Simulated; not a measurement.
Records of electronic-structure calculations.

```
RbCl (model cell, started as wurtzite): phonons and vibrational spectra
1.0
     5.54916    0.00000    0.00000
    -2.77458    4.80572    0.00000
     0.00000    0.00000    6.48690
Rb Cl
2 2
Direct
  0.33333 0.66667 0.93749
  0.66667 0.33333 0.43749
  0.33333 0.66667 0.43751
  0.66667 0.33333 0.93751
# method: DFT PBEsol, scalar-relativistic, plane waves, PAW; PAW set soft_1
# program: unnamed code
# settings of one run: cutoff 420 eV, 6×6×4 k-mesh, 2×2×2 q-mesh, fixed occupations, PAW set soft 1
# cost: 5 runs, 2.4 min in all on 4 threads of AMD EPYC 9R14 (Zen 4), shared host (the runs of this entry)
# notes: The structure was built from a prototype and need not be the compound’s stable phase. The program’s warnings: image ties in doubt and phonon interpolation lacks quadrupole term. The relaxed cell left the space group of the starting entry, even within 0.1 Å, so it may not be the phase that the entry, or a measurement on it, describes. The program warns that the interpolation holds no quadrupole term, so branches close to Γ can be off in this crystal. The PAW files were made for PBE and serve the other functionals too. The starting cell was built on a prototype and not taken from a measurement, so the phase need not exist. [rest of the remark cut]
# space group after relaxation (within 0.01 Å): P6_3/mmc
# volume per atom: 43.2 Å³
# gap on the k-mesh: 4.64 eV
# highest optical mode at the zone centre (no LO-TO term): 128 cm⁻¹
# top of the zone-centre spectrum with the field: 171 cm⁻¹
# lowest optical zone-centre mode: 42.0 cm⁻¹
# mean high-frequency dielectric constant: 2.07
# mean static dielectric constant: 3.97
# largest Born charge (third of the trace): 1.10 e
# lowest mode on the q mesh (acoustic modes at Γ apart): 14.5 cm⁻¹
# highest frequency on the path or at a solved wavevector: 171 cm⁻¹
# zero-point energy per atom: 16.7 meV
# heat capacity at 300 K: 24.5 J/(mol atoms K)
# vibrational entropy at 300 K: 49.2 J/(mol atoms K)
# Debye temperature (second moment): 181 K
# imaginary modes on the 2×2×2 q mesh: none
```

[Logs are printed without paths, hosts, clocks, repeated set-up lines and the standing remarks that a program may print on its own settings, such as how far it seeks lower states.]

[Hosts, paths, dates, database ids (printed as entryN), source tags and the programs' standing remarks are cut or masked in the printed files.]
